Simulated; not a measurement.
# Simulated STM of Pt(221), part 2 of 2

Aim: Tersoff-Hamann images and vacuum spectra of Pt(221).

Plane-wave DFT, PBE-D3(BJ), built-in PAW (the session's first sound run).

So far, work function, upper face (eV): step 2 (relaxation) 5.41.

### Step 3. Band densities for the images (continued)

Band density in the cb plane at fractional x = 0.000, with atoms of Pt within 0.2 Å of it.

Ten steps, logarithmic in the rise over the least value, from '0' (0.0 Å⁻³) to '9' (1.1 Å⁻³), each cell a mean:
```
00011222333212222101111137998753200000000000
00012232211112222124432148999974210000000000
00012333221011221257765247999974210000000000
00112333321222211368887425788863200000000000
00012333222465422589998423456542100000000000
00012232224788752478986311223321000000000000
00001222236889863356775212221111000000000000
00000111246899862123443122221122110000000000
00000001135788752111211122221234321000000000
00000000123466531122100112113566542100000000
00000001122233211222112322136889753100000000
00000001222221001221135653148999864200000000
00000011223221011111258886247999864200000000
00000011222221234321378987436998863100000000
00000011222222467653468987424666542100000000
00000122322113688874357887411233321000000000
00001234554323689875235764212222211000000000
00001357887633688874112332122222210000000000
00002368999852478863111110122222110000000000
00002468999852245532222210112222110000000000
00001357899741122211222212332221100000000000
00001235677521221101122124665432100000000000
```
Columns run along c (16.0 Å, from fractional 0.23 to 0.86 of the cell), rows up along b (8.3 Å). Atoms in or near the plane, at fractional coordinates: Pt at (0.36, 0.11), Pt at (0.41, 0.67), Pt at (0.46, 0.23), Pt at (0.52, 0.78), Pt at (0.56, 0.35), Pt at (0.62, 0.90), Pt at (0.66, 0.44).

By hand: a state at energy E under a flat barrier decays with κ = 0.512 √(barrier in eV) Å⁻¹. For the window at +0.2 V the mean barrier is 5.40 − (+0.10) = 5.30 eV, so κ = 1.18 Å⁻¹ for states at the zone centre; the fit gives 1.23 Å⁻¹. It is larger, as for states with momentum along the surface, which decay faster.

Over the biases and setpoints the corrugation runs from 0.85 to 1.5 Å.

### Step 4. Varying the input

A run with a changed input: it repeats the earlier run that gave the images with kpoints.mp_grid.grid from [22, 8, 1] to [6, 2, 1]; its output block differs too.

input.yaml reads:

```yaml
crystal:
  lattice:
    - [2.77185858, 0.0, 0.0]
    - [0.0, 8.31557575, 0.0]
    - [0.0, 0.0, 25.4933333333]
  atoms:
    - { symbol: Pt, position: [0.5, 0.83333333, 0.3334205021] }
    - { symbol: Pt, position: [0.0, 0.11111111, 0.3590481172] }
    - { symbol: Pt, position: [0.5, 0.38888889, 0.3846757322] }
    - { symbol: Pt, position: [0.0, 0.66666667, 0.4103033473] }
    - { symbol: Pt, position: [0.5, 0.9441963325, 0.438346139] }
    - { symbol: Pt, position: [0.0, 0.2281634459, 0.4634835079] }
    - { symbol: Pt, position: [0.5, 0.5120950918, 0.4884675951] }
    - { symbol: Pt, position: [0.0, 0.7830437952, 0.5169746873] }
    - { symbol: Pt, position: [0.5, 0.0607580925, 0.539732175] }
    - { symbol: Pt, position: [0.0, 0.3461400517, 0.5630767381] }
    - { symbol: Pt, position: [0.5, 0.6329531241, 0.5975065592] }
    - { symbol: Pt, position: [0.0, 0.9027636046, 0.6219938204] }
    - { symbol: Pt, position: [0.5, 0.1687689488, 0.6431642255] }
    - { symbol: Pt, position: [0.0, 0.4398908068, 0.6635554125] }
kpoints:
  mp_grid: { grid: [6, 2, 1] }
hamiltonian:
  xc: pbe
  dispersion: d3bj
scf:
  occupations: { method: fermi_dirac, width: 0.05 }
  convergence: { dr2_threshold: 1.0e-09 }
  n_extra_bands: 28
efield:
  axis: 3
  dipole_correction: true
  ramp_position: 0.97
  ramp_width: 0.06
output:
  band_densities: [{ e_range: [-0.7, 0] }, { e_range: [0, 0.7] }]
  write_potential: true
  write_density: true
  volumetric_format: npy
```

Launch:

```sh
$ dft run input.yaml --threads 4 --pin off --max-ram 6144MiB --backend cpu --events-out ev --progress --plain --runs-dir out
```

It took 20 s on 4 threads of Intel Xeon Platinum 8488C (Sapphire Rapids), shared host; peak memory 2.2 GiB.

| quantity | this run | earlier run | difference |
| --- | --- | --- | --- |
| work function, upper face (eV) | 5.358 | 5.403 | -0.046 |
| work function, lower face (eV) | 5.384 | 5.430 | -0.045 |
| dipole along the normal (e·Å) | 0.003407 | 0.003323 | 8.4e-5 |
| decay constant at -0.7 V (Å⁻¹) | 1.278 | 1.299 | -0.021 |
| corrugation at -0.7 V, setpoint from 3 Å (Å) | 1.347 | 1.184 | 0.16 |
| decay constant at +0.7 V (Å⁻¹) | 1.197 | 1.212 | -0.015 |
| corrugation at +0.7 V, setpoint from 3 Å (Å) | 1.030 | 1.220 | -0.19 |

What moves beyond 0.01 in its unit (for the dipole 0.5 % and 5e-5 e·Å, for corrugations under 0.1 Å a tenth of their size): corrugation at +0.7 V, setpoint from 3 Å (-0.19 Å), corrugation at -0.7 V, setpoint from 3 Å (+0.162 Å), work function, upper face (-0.0458 eV), work function, lower face (-0.0451 eV) and decay constant at -0.7 V (-0.0209 Å⁻¹), among others.

The change shows in the results, which are not taken further.

### Step 5. A changed input

Another changed input: it repeats the earlier run that gave the images with scf.occupations.width from 0.05 to 0.2, crystal.symmetry to detect: false and kpoints.mp_grid.grid from [22, 8, 1] to [28, 10, 1]; its output block differs too.

input.yaml, as its differences from that of step 4:

```diff
@@ -20,4 +20,5 @@
     - { symbol: Pt, position: [0.0, 0.4398908068, 0.6635554125] }
+  symmetry: { detect: false }
 kpoints:
-  mp_grid: { grid: [6, 2, 1] }
+  mp_grid: { grid: [28, 10, 1] }
 hamiltonian:
@@ -26,3 +27,3 @@
 scf:
-  occupations: { method: fermi_dirac, width: 0.05 }
+  occupations: { method: fermi_dirac, width: 0.2 }
   convergence: { dr2_threshold: 1.0e-09 }
```

Wall time 5.7 min (4 threads); peak memory 5.7 GiB.

| quantity | this run | earlier run | difference |
| --- | --- | --- | --- |
| work function, upper face (eV) | 5.403 | 5.403 | -3.9e-4 |
| dipole along the normal (e·Å) | 0.002434 | 0.003323 | -8.9e-4 |
| decay constant at -0.7 V (Å⁻¹) | 1.290 | 1.299 | -0.0094 |
| corrugation at -0.7 V, setpoint from 3 Å (Å) | 1.202 | 1.184 | 0.018 |
| decay constant at +0.7 V (Å⁻¹) | 1.210 | 1.212 | -0.0015 |
| corrugation at +0.7 V, setpoint from 3 Å (Å) | 1.209 | 1.220 | -0.011 |

What moves beyond 0.01 in its unit (for the dipole 0.5 % and 5e-5 e·Å, for corrugations under 0.1 Å a tenth of their size): dipole along the normal (-0.000889 e·Å), corrugation at -0.7 V, setpoint from 3 Å (+0.0179 Å) and corrugation at +0.7 V, setpoint from 3 Å (-0.0105 Å).

The change shows in the results, which are not taken further.

### Step 6. Summary of results

| Item | Value |
| --- | --- |
| work function | 5.40 eV |
| filled states, sample bias -0.2 V, setpoint the mean density at 3 Å | corrugation 1.2 Å, highest over Pt |
| filled states, sample bias -0.2 V, setpoint the mean density at 4.5 Å | corrugation 0.96 Å, highest over Pt |
| filled states, sample bias -0.7 V, setpoint the mean density at 3 Å | corrugation 1.2 Å, highest over Pt |
| filled states, sample bias -0.7 V, setpoint the mean density at 4.5 Å | corrugation 0.95 Å, highest over Pt |
| filled states, sample bias -1.5 V, setpoint the mean density at 3 Å | corrugation 1.2 Å, highest over Pt |
| filled states, sample bias -1.5 V, setpoint the mean density at 4.5 Å | corrugation 0.89 Å, highest over Pt |
| empty states, sample bias +0.2 V, setpoint the mean density at 3 Å | corrugation 1.5 Å, highest over Pt |
| empty states, sample bias +0.2 V, setpoint the mean density at 4.5 Å | corrugation 1.1 Å, highest over Pt |
| empty states, sample bias +0.7 V, setpoint the mean density at 3 Å | corrugation 1.2 Å, highest over Pt |
| empty states, sample bias +0.7 V, setpoint the mean density at 4.5 Å | corrugation 0.85 Å, highest over Pt |
| empty states, sample bias +1.5 V, setpoint the mean density at 3 Å | corrugation 1.2 Å, highest over Pt |
| empty states, sample bias +1.5 V, setpoint the mean density at 4.5 Å | corrugation 0.88 Å, highest over Pt |

The bright spots lie over Pt in the filled states and over Pt in the empty states, with corrugations from 0.85 to 1.5 Å. Between 3 and 5 Å the density falls as exp(−2κz) with κ from 1.14 to 1.34 Å⁻¹, so the current drops by a factor of 9.9 to 15 per ångström. On this stepped face the corrugation is mostly the profile of the step. The Tersoff-Hamann model takes an s-wave tip and leaves out forces between tip and sample. The in-plane cell was held at the value typed in, not relaxed. Spin-orbit coupling is left out, which matters for the bands of elements this heavy.

[Logs are printed without paths, hosts, clocks, repeated set-up lines and the standing remarks that a program may print on its own settings, such as how far it seeks lower states.]

[Hosts, paths, dates, database ids (printed as entryN), source tags and the programs' standing remarks are cut or masked in the printed files.]
